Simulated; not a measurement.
Entries from a set of simulations; values are calculated unless marked as measured.

```
! title: PtSe2 monolayer (1T): phonons and vibrational spectra
! method: DFT PBEsol, scalar-relativistic, plane waves, PAW; PAW set soft_1
! program: unnamed code
! settings of one run: cutoff 420 eV, 12×12×1 k-mesh, 6×6×1 q-mesh, fixed occupations, PAW set soft 1
! cost: 5 runs, 48 min in all on 4 threads of Arm Neoverse V1, shared host (the runs of this entry)
! notes: Values taken over the cell’s volume include its vacuum. The program’s warnings: phonon interpolation lacks quadrupole term, symmetry narrowed by fft grid and vibrations at or below zero. In a sheet or slab the interpolated bending branch near Γ is rough, since the rotational sum rule isn’t imposed. Spin-orbit coupling is left out, which can matter for the heavy elements here. The PAW files were made for PBE and serve the other functionals too. The starting cell was built on a prototype and not taken from a measurement. These are harmonic frequencies at zero temperature: anharmonic shifts, linewidths and thermal expansion are left out.
! space group after relaxation (within 0.01 Å): P-3m1
! area per atom: 3.95 Å²
! gap on the k-mesh: 1.42 eV
! highest optical mode at the zone centre (no LO-TO term): 230 cm⁻¹
! lowest optical zone-centre mode: 178 cm⁻¹
! largest Born charge (third of the trace): 1.42 e
! lowest mode on the q mesh (acoustic modes at Γ apart): 18.4 cm⁻¹
! highest frequency on the path or at a solved wavevector: 230 cm⁻¹
! zero-point energy per atom: 30.7 meV
! heat capacity at 300 K: 23.5 J/(mol atoms K)
! vibrational entropy at 300 K: 34.5 J/(mol atoms K)
! imaginary modes on the 6×6×1 q mesh: none
CELL_PARAMETERS angstrom
3.70026 0.00000 0.00000
-1.85013 3.20452 0.00000
0.00000 0.00000 29.92720
ATOMIC_POSITIONS crystal
Pt 0.00000 0.00000 0.33414
Se 0.33333 0.66667 0.37743
Se 0.66667 0.33333 0.29086
```

[Logs are printed without paths, hosts, clocks, repeated set-up lines and the standing remarks that a program may print on its own settings, such as how far it seeks lower states.]

[Hosts, paths, dates, database ids (printed as entryN), source tags and the programs' standing remarks are cut or masked in the printed files.]
